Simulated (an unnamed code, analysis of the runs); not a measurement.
# Scatterers in a linear Cu chain, part 3 of 5

Wanted: T(E), conductance and thermopower of the chain with each of a few defects.

unnamed code; DFT LDA, plane waves, PAW; relaxation of a chain's period (the session's first sound run).

So far. Step 3 (Bands of the perfect wire): At the computed energy nearest the Fermi level there are 1 channel a spin, and the thermal average gives 1.13 G₀. Step 4 (Relaxing the junction, k-mesh 1×1×2, defect C set into …): The largest force component on a free atom ends at 0.001 eV/Å, under the limit of 0.03. C ends nearest to Cu at 1.74 Å and Cu at 1.74 Å.

## 5. The open system, 14 atoms, defect C set into the chain

This step: DFT LDA, plane waves, PAW; transmission of a junction in a chain (unnamed code).

The cell is now read as a scatterer between two semi-infinite leads, named by two sites one period apart. The scattering states in its self-consistent potential are matched to the leads' states at each energy. One point across is taken, as for a wire in vacuum.

input.yaml reads:

```yaml
crystal:
  lattice:
    - [7.5, 0.0, 0.0]
    - [0.0, 7.5, 0.0]
    - [0.0, 0.0, 30.2893090925]
  atoms:
    - { symbol: Cu, position: [0.5, 0.5, 0.0] }
    - { symbol: Cu, position: [0.5, 0.5, 0.073121786] }
    - { symbol: Cu, position: [0.5, 0.5, 0.146243573] }
    - { symbol: Cu, position: [0.5, 0.5, 0.219365359] }
    - { symbol: Cu, position: [0.5, 0.5, 0.2936945213] }
    - { symbol: Cu, position: [0.5, 0.5, 0.3685782699] }
    - { symbol: Cu, position: [0.5, 0.5, 0.4426809361] }
    - { symbol: Cu, position: [0.5, 0.5, 0.5573236849] }
    - { symbol: Cu, position: [0.5, 0.5, 0.6314259294] }
    - { symbol: Cu, position: [0.5, 0.5, 0.706307152] }
    - { symbol: Cu, position: [0.5, 0.5, 0.780634641] }
    - { symbol: Cu, position: [0.5, 0.5, 0.853756427] }
    - { symbol: Cu, position: [0.5, 0.5, 0.926878214] }
    - { symbol: C, position: [0.5, 0.5, 0.5000021235] }
kpoints:
  mp_grid: { grid: [1, 1, 4] }
scf:
  occupations: { method: fermi_dirac, width: 0.05 }
hamiltonian:
  xc: lda
output:
  transmission:
    e_range: [-2, 2]
    de: 0.035
    kmesh: [1, 1]
    reduced_basis: true
    leads: [[12, 0]]
  dos: { projected: true, e_range: [-4, 3] }
  write_potential: true
  write_density: true
  volumetric_format: npy
  elf: true
```

Started as:

```bash
$ dft run input.yaml --threads 4 --pin off --max-ram 8192MiB --backend cpu --events-out ev --progress --plain --runs-dir out
```

Numbers of over 12 decimals in the logs are rounded to 6 here.

What it wrote:

```text
Warning: the atoms were moved onto the symmetric positions of the space group found under crystal.symmetry.tolerance 1.0e-5 (fractional; no operation is sought that the atoms, as they stand in a round, miss by more than twice it, and no atom is moved by as much as it), and the run uses the moved positions. Before a round's move an operation carried an atom to 8.54e-5 Å from where it should land, the largest such dist [...]
[...]
Crystal: 14 atoms, lattice volume = 1703.774 Å³
Basis set: ecut = 420 eV, 33365 PW (Γ)
Bands: 151, of which v1, the nominal top of the filled ones, is band 126 counted from 1 (125 counted from 0)
Symmetry: 16 space group operations
[...]
k-points: 3 of 4
[...]
SCF iter   1: F=—  HF=-85430.083023 eV  |F-HF|=—  |Δ(HF+E_count)|=         —  Δρ=9.55e-3  dr2=5.37e0  ethr=1.77e-3  ⟨swp⟩=7.3  Hψ=1922  notcnv=0  defer=5
[...]
SCF iter  19: F=-85429.731653 eV  HF=-85429.731654 eV  |F-HF|=7.81e-8  |Δ(HF+E_count)|=  4.37e-10  Δρ=2.19e-6  dr2=9.95e-8  ethr=3.98e-11  ⟨swp⟩=11.7  Hψ=1581  notcnv=0
SCF 1 converged in 19 iterations: F = -85429.731653 eV  dr2 = 9.95e-8
[...]
transmission: 38 of 228 steps passed
transmission: 76 of 228 steps passed
[...]
transmission: 228 of 228 steps passed
SCF converged after 19 iterations
Free energy (F): -85429.731653 eV
[...]
Internal energy: -85429.539888 eV  (E = F + TS)
E sigma→0 (E₀):  -85429.635771 eV
Entropy (-TS):   -0.191765 eV (-13.698 meV/atom)
Fermi energy:    -3.461098 eV
[...]
--- Band table (eV) ---
  k-point 0: bands = [... 122 lower, -3.6202, -3.5991, -3.5762, -3.5762, -3.3504, -3.3504, -2.7836, -2.3481, ... 21 higher]
  k-point 1: bands = [... 122 lower, -3.6201, -3.5814, -3.5814, -3.4678, -3.3496, -3.3496, -2.9258, -2.2004, ... 21 higher]
  k-point 2: bands = [... 122 lower, -3.6200, -3.5870, -3.5870, -3.3487, -3.3487, -3.3377, -3.0754, -2.0594, ... 21 higher]
--- Transmission ---
  basis      : 497 plane waves across, 38 finite elements along
  points     : 1, standing for a mesh of 1 x 1
[...]
crystal 0  : Cu1, at the sites [12, 0], period 2.2148 Å, over 15.50 Å; its Hamiltonian steps by up to 7.7 meV
[...]
filled         : 39.5 meV over the level at which it is neutral
    channels       : 1.000000e0 a spin
[...]
junction   : crystal 0 to crystal 0, 0.41 to 28.48 Å
    transmission   : 6.333824e-1 a spin
    error estimate : 2.430989e-5 a spin from the reduction of the transverse basis, at the most 6.873193e-4 at -0.985000 eV
    conductance    : 8.7212e13 S/m² at 300 K (8.8265e13 on every other energy)
    error estimate : 1.2 % from the energy spacing and 0.0 % from band edges of the leads and from resonances (wavevectors taken as independent; lower de), 0.0 % from the reduction of the transverse basis, 1.2 % from the steps of its leads' Hamiltonians or their offsets (lay more layers), 3.6 % from the distance to neutral
    resistance     : 5.1189e-3 Ω µm² beyond half of each lead's own
```

Wall time 53 s (4 threads of Intel Xeon Platinum 8259CL at 2.50GHz (Skylake/Cascade Lake), shared host); peak memory 3.5 GiB.

This step gave:

* energy at zero smearing: -85429.6358 eV
* transmission at the energy nearest the Fermi level, one spin: 0.6334
* step of the lead's Hamiltonian: 7.7 meV
* conductance of the junction: 0.6331 G₀

The transmission, one spin by energy, zero at the Fermi level:

| energy (eV) | transmission, one spin |
| --- | --- |
| -2.000 | 0.00407 |
| -1.860 | 0.955 |
| -1.790 | 0.513 |
| -1.685 | 0.934 |
| -1.615 | 0.231 |
| -1.405 | 0.170 |
| -1.195 | 1.11 |
| -1.160 | 1.20 |
| -0.985 | 1.09 |
| -0.810 | 0.753 |
| -0.600 | 0.697 |
| -0.390 | 0.754 |
| -0.215 | 0.754 |
| -0.005 | 0.633 |
| 0.205 | 0.545 |
| 0.415 | 0.468 |
| 0.590 | 0.415 |
| 0.800 | 0.364 |
| 1.010 | 0.325 |
| 1.185 | 0.299 |
| 1.395 | 0.272 |
| 1.605 | 0.249 |
| 1.815 | 0.227 |

The open channels of the lead, one spin by energy, zero at the Fermi level:

energy (eV), open channels of the lead, one spin and a bar from the least value:
```
   -2.000       3.00 ############
   -1.895       3.00 ############
   -1.790       3.00 ############
   -1.685       3.00 ############
   -1.615       3.00 ############
   -1.510       3.00 ############
   -1.405       3.00 ############
   -1.300       3.00 ############
   -1.195       4.00 ##################
   -1.090       4.00 ##################
   -0.985       6.00 ##############################
   -0.915       6.00 ##############################
   -0.810       6.00 ##############################
   -0.705       6.00 ##############################
   -0.600       6.00 ##############################
   -0.495       4.00 ##################
   -0.390       4.00 ##################
   -0.285       4.00 ##################
   -0.215       4.00 ##################
   -0.110       3.00 ############
   -0.005       1.00 
    0.100       1.00 
    0.205       1.00 
    0.310       1.00 
    0.415       1.00 
    0.485       1.00 
    0.590       1.00 
    0.695       1.00 
    0.800       1.00 
    0.905       1.00 
    1.010       1.00 
    1.115       1.00 
    1.185       1.00 
    1.290       1.00 
    1.395       1.00 
    1.500       1.00 
    1.605       1.00 
    1.710       1.00 
    1.815       1.00 
    1.885       1.00
```

Projected DOS an atom over height of the atomic layer and energy from the Fermi level. Layers: Cu Cu Cu Cu Cu Cu C Cu Cu Cu Cu Cu Cu Cu (hydrogen named only where alone); broadened by a Gaussian of 0.15 eV, since few k-points sample the long cell.

Values in states/eV, 22 rows by 14 columns, each cell a mean:
```
 0.2  0.1  0.5  0.3  0.0  0.2  0.2  0.2  0.0  0.3  0.5  0.1  0.2  0.5
 0.1  0.1  0.4  0.2  0.0  0.2  0.2  0.2  0.0  0.2  0.4  0.1  0.1  0.4
 0.1  0.1  0.1  0.1  0.0  0.1  0.1  0.1  0.0  0.1  0.1  0.1  0.1  0.1
 0.5  0.2  0.2  0.5  0.1  0.2  0.3  0.2  0.1  0.5  0.2  0.2  0.5  0.0
 0.4  0.3  0.2  0.5  0.2  0.4  2.2  0.4  0.2  0.5  0.2  0.3  0.4  0.1
 0.9  1.1  0.7  0.7  0.6  1.0  6.5  1.0  0.6  0.7  0.7  1.1  0.9  1.2
 3.3  3.9  3.5  1.7  0.7  0.5  2.7  0.5  0.7  1.7  3.5  3.9  3.3  3.2
 5.0  5.0  7.5  3.5  1.2  0.2  0.6  0.2  1.2  3.5  7.5  5.0  5.0  4.8
 8.6  7.2 10.0  8.1  2.6  0.2  0.5  0.2  2.6  8.1 10.0  7.2  8.6  8.7
 8.8  9.1  6.3 11.4  7.0  0.3  0.5  0.3  7.0 11.4  6.3  9.1  8.8  8.0
 4.9  5.4  4.0  6.7 12.3  0.4  0.5  0.4 12.3  6.7  4.0  5.4  4.9  5.6
 2.3  2.4  3.0  2.2  6.0  0.5  0.4  0.5  6.0  2.2  3.0  2.4  2.3  2.8
 2.4  2.6  2.4  1.9  4.4  1.5  1.0  1.5  4.4  1.9  2.4  2.6  2.4  2.2
 3.4  2.8  2.7  3.6  4.3  1.2  0.6  1.2  4.3  3.6  2.7  2.8  3.4  2.8
 1.4  1.5  1.3  1.3  1.5  0.6  0.1  0.6  1.5  1.3  1.3  1.5  1.4  1.9
 0.2  0.5  0.4  0.2  0.7  4.3  0.0  4.3  0.7  0.2  0.4  0.5  0.2  0.6
 0.4  0.4  0.1  0.5  0.5 10.1  0.1 10.1  0.5  0.5  0.1  0.4  0.4  0.2
 0.4  0.3  0.3  0.6  0.4  3.5  0.1  3.5  0.4  0.6  0.3  0.3  0.4  0.4
 0.4  0.4  0.5  0.6  0.7  3.7  0.2  3.7  0.7  0.6  0.5  0.4  0.4  0.5
 0.6  0.7  0.7  0.8  1.0  4.3  0.2  4.3  1.0  0.8  0.7  0.7  0.6  0.6
 0.8  0.8  0.7  0.6  0.6  1.2  0.3  1.2  0.6  0.6  0.7  0.8  0.8  0.8
 0.3  0.2  0.2  0.1  0.2  4.5  2.1  4.5  0.2  0.1  0.2  0.2  0.3  0.3
```
Columns: height of the atomic layer (Å) from 2.21 to 30.3 (not evenly spaced); rows upwards: energy from the Fermi level (eV) from -3.98 to 1.47.

Valence density in the ca plane at fractional y = 0.500, with atoms of Cu and C within 0.2 Å of it. It is the smooth field of the valence electrons, not physical close to the nuclei.

Ten steps, logarithmic in the rise over the least value, from '0' (0 e/Å³) to '9' (52 e/Å³), each cell a mean:
```
00000000000000000000000000000000000000000000
00000000000000000000000000000000000000000000
00000000000000000000000000000000000000000000
00000000000000000000000000000000000000000000
00000000000000000000000000000000000000000000
00000000000000000000000000000000000000000000
00000000000000000000000000000000000000000000
12100012210012210012211111111221001221001221
56521146631136631125642222224663113663112564
79831269841159962148962333326995115995114897
68731258741148851147852222225874114885113786
34310124310023421013421111112431002442001342
01000001000001100000100000000100000110000010
00000000000000000000000000000000000000000000
00000000000000000000000000000000000000000000
00000000000000000000000000000000000000000000
00000000000000000000000000000000000000000000
00000000000000000000000000000000000000000000
00000000000000000000000000000000000000000000
00000000000000000000000000000000000000000000
```
Columns run along c (16.0 Å, from fractional 0.21 to 0.74 of the cell), rows up along a (7.5 Å). Atoms in or near the plane, at fractional coordinates: Cu at (0.22, 0.50), Cu at (0.29, 0.50), Cu at (0.37, 0.50), Cu at (0.44, 0.50), Cu at (0.56, 0.50), Cu at (0.63, 0.50), Cu at (0.71, 0.50), C at (0.50, 0.50).

Electrostatic potential energy in the ca plane at fractional y = 0.500, with atoms of Cu and C within 0.2 Å of it. With pseudopotentials it is smooth inside the atoms' cores, unlike the true potential.

Ten even steps from '0' (-56 eV) to '9' (2 eV), each cell a mean:
```
99999999999999999999999999999999999999999999
99999999999999999999999999999999999999999999
99999999999999999999999999999999999999999999
99999999999999999999999999999999999999999999
99999999999999999999999999999999999999999999
99999999999999999999999999999999999999999999
99999999999999999999999999999999999999999999
76789976689986689986679888897668998668998767
21268731158841148851037622673114884114885113
00048600027710016720005300350002771001673000
10048610038720027730016500461003772002784001
53579853479864468874358866885346886446897435
88899998899998899998889999998889999889999888
99999999999999999999999999999999999999999999
99999999999999999999999999999999999999999999
99999999999999999999999999999999999999999999
99999999999999999999999999999999999999999999
99999999999999999999999999999999999999999999
99999999999999999999999999999999999999999999
99999999999999999999999999999999999999999999
```
Columns run along c (16.0 Å, from fractional 0.21 to 0.74 of the cell; values clipped at the 3rd and 97th percentile), rows up along a (7.5 Å). Atoms in or near the plane, at fractional coordinates: Cu at (0.22, 0.50), Cu at (0.29, 0.50), Cu at (0.37, 0.50), Cu at (0.44, 0.50), Cu at (0.56, 0.50), Cu at (0.63, 0.50), Cu at (0.71, 0.50), C at (0.50, 0.50).

ELF in the ca plane at fractional y = 0.500, with atoms of Cu and C within 0.2 Å of it. It is the smooth field of the valence electrons, not physical close to the nuclei.

Ten even steps from '0' (0.00) to '9' (0.86), each cell a mean:
```
00000000000000000000000000000000000000000000
00000000000000000000000000000000000000000000
00000000000000000000000000000000000000000000
01110000000011111000000000000000011111000000
11111111111112222111111000011111122221111111
22222222222222223222222222222222232222222222
22223222222222223322223555532222332222222222
22222222222222223322224777842221332222222222
34322224322224422223424977942442222442222342
69622249732238942237944943944983223893223795
47522237622236632225734955943762223663222574
22222222222222223212324888942321232222222222
22223222222222223322224666642222332222222222
22222222222222223322223333332222332222222222
12222221111122222211111111111111222222111112
11111111110111111111100000000111111111101111
00000000000000100000000000000000000100000000
00000000000000000000000000000000000000000000
00000000000000000000000000000000000000000000
00000000000000000000000000000000000000000000
```
Columns run along c (16.0 Å, from fractional 0.21 to 0.74 of the cell), rows up along a (7.5 Å). Atoms in or near the plane, at fractional coordinates: Cu at (0.22, 0.50), Cu at (0.29, 0.50), Cu at (0.37, 0.50), Cu at (0.44, 0.50), Cu at (0.56, 0.50), Cu at (0.63, 0.50), Cu at (0.71, 0.50), C at (0.50, 0.50).

By hand: the program gives 8.7212 × 10^13 S/m² over the cell's cross-section of 56.25 Å² = 5.625 × 10^-19 m², so one cell conducts 4.906 × 10^-5 S. Divided by G0 = 2e²/h = 7.748 × 10^-5 S this is 0.633 G0, a resistance of 20.4 kΩ.

The conductance is 0.633 G₀, with 1 channel a spin open in the lead. The lead's Hamiltonian steps by 7.7 meV, which the program lets pass, though it counts in the error estimate.

## 6. Conductance and thermopower from T(E), 14 atoms

This step: Landauer integrals over the computed T(E), interpolated linearly between its energies (analysis of the runs above).

Conductance and thermopower are moments of T(E) over the thermal window; sliding the window along E stands for a gate that leaves T(E) rigid.

This step gave:

- conductance at 300 K, interpolated from T(E): 0.6336 G₀
- thermopower at 300 K: 6.137 μV/K
- Lorenz number over L0: 1.011

T(E) held rigid; rough near sharp steps of T(E). Conductance at 300 K against shift of the leads' level:

shift of the leads' level (eV), conductance at 300 K (G₀) and a bar from the least value:
```
    -1.65       0.43 ########
    -1.55       0.19 #
    -1.45       0.17 
    -1.40       0.18 
    -1.30       0.25 ###
    -1.20       0.84 ####################
    -1.10       1.18 ##############################
    -1.05       1.16 ##############################
    -0.95       1.01 #########################
    -0.85       0.82 ###################
    -0.75       0.71 ################
    -0.65       0.69 ################
    -0.60       0.70 ################
    -0.50       0.73 #################
    -0.40       0.75 #################
    -0.30       0.76 ##################
    -0.20       0.75 #################
    -0.15       0.73 #################
    -0.05       0.66 ###############
     0.05       0.61 #############
     0.15       0.57 ############
     0.20       0.55 ###########
     0.30       0.51 ##########
     0.40       0.47 #########
     0.50       0.44 ########
     0.60       0.41 #######
     0.65       0.40 #######
     0.75       0.38 ######
     0.85       0.35 ######
     0.95       0.34 #####
     1.05       0.32 ####
     1.10       0.31 ####
     1.20       0.30 ####
     1.30       0.28 ###
     1.40       0.27 ###
     1.45       0.27 ###
     1.55       0.25 ###
     1.65       0.24 ##
```

T(E) held rigid; rough near sharp steps of T(E). Table of thermopower at 300 K by shift of the leads' level:

| shift of the leads' level (eV) | thermopower at 300 K (μV/K) |
| --- | --- |
| -1.6 | 61.4 |
| -1.4 | -12.1 |
| -1.2 | -59.5 |
| -1.0 | 10.3 |
| -0.8 | 10.2 |
| -0.6 | -2.15 |
| -0.4 | -1.57 |
| -0.2 | 2.03 |
| 0.0 | 6.14 |
| 0.2 | 5.36 |
| 0.4 | 5.22 |
| 0.6 | 4.79 |
| 0.8 | 4.26 |
| 1.0 | 3.76 |
| 1.2 | 3.38 |
| 1.4 | 3.16 |
| 1.6 | 3.11 |

The two levels move by half the bias each and T(E) is held rigid. Table of current from the zero-bias T(E) by bias:

| bias (V) | current from the zero-bias T(E) (μA) |
| --- | --- |
| 0.000 | 0 |
| 0.100 | 4.92 |
| 0.200 | 9.89 |
| 0.300 | 14.9 |
| 0.400 | 20.0 |
| 0.500 | 25.0 |
| 0.600 | 29.9 |
| 0.700 | 34.8 |
| 0.800 | 39.6 |
| 0.900 | 44.3 |
| 1.000 | 48.8 |
| 1.100 | 53.3 |
| 1.200 | 57.7 |
| 1.300 | 61.9 |
| 1.400 | 66.1 |
| 1.500 | 70.3 |
| 1.600 | 74.6 |
| 1.700 | 79.0 |
| 1.800 | 83.7 |
| 1.900 | 88.8 |
| 2.000 | 94.1 |

By hand, Mott's formula: S = −(π²k²T/3e) d ln T/dE, and π²k²T/3e = 7.33 μV/K × eV at 300 K. The computed T is 0.678 at -0.075 eV and 0.603 at +0.065 eV, so d ln T/dE ≈ -0.836 per eV and S ≈ 6.13 μV/K, against 6.14 from the integrals.

The thermopower is 6.14 μV/K. The Lorenz ratio is 1.01, where the Wiedemann-Franz law gives 1. Moving the level by up to 0.1 eV either way gives 5.3 to 7.7 μV/K.

[end of part 3 of 5]

[Logs are printed without paths, hosts, clocks, repeated set-up lines and the standing remarks that a program may print on its own settings, such as how far it seeks lower states.]

[Hosts, paths, dates, database ids (printed as entryN), source tags and the programs' standing remarks are cut or masked in the printed files.]
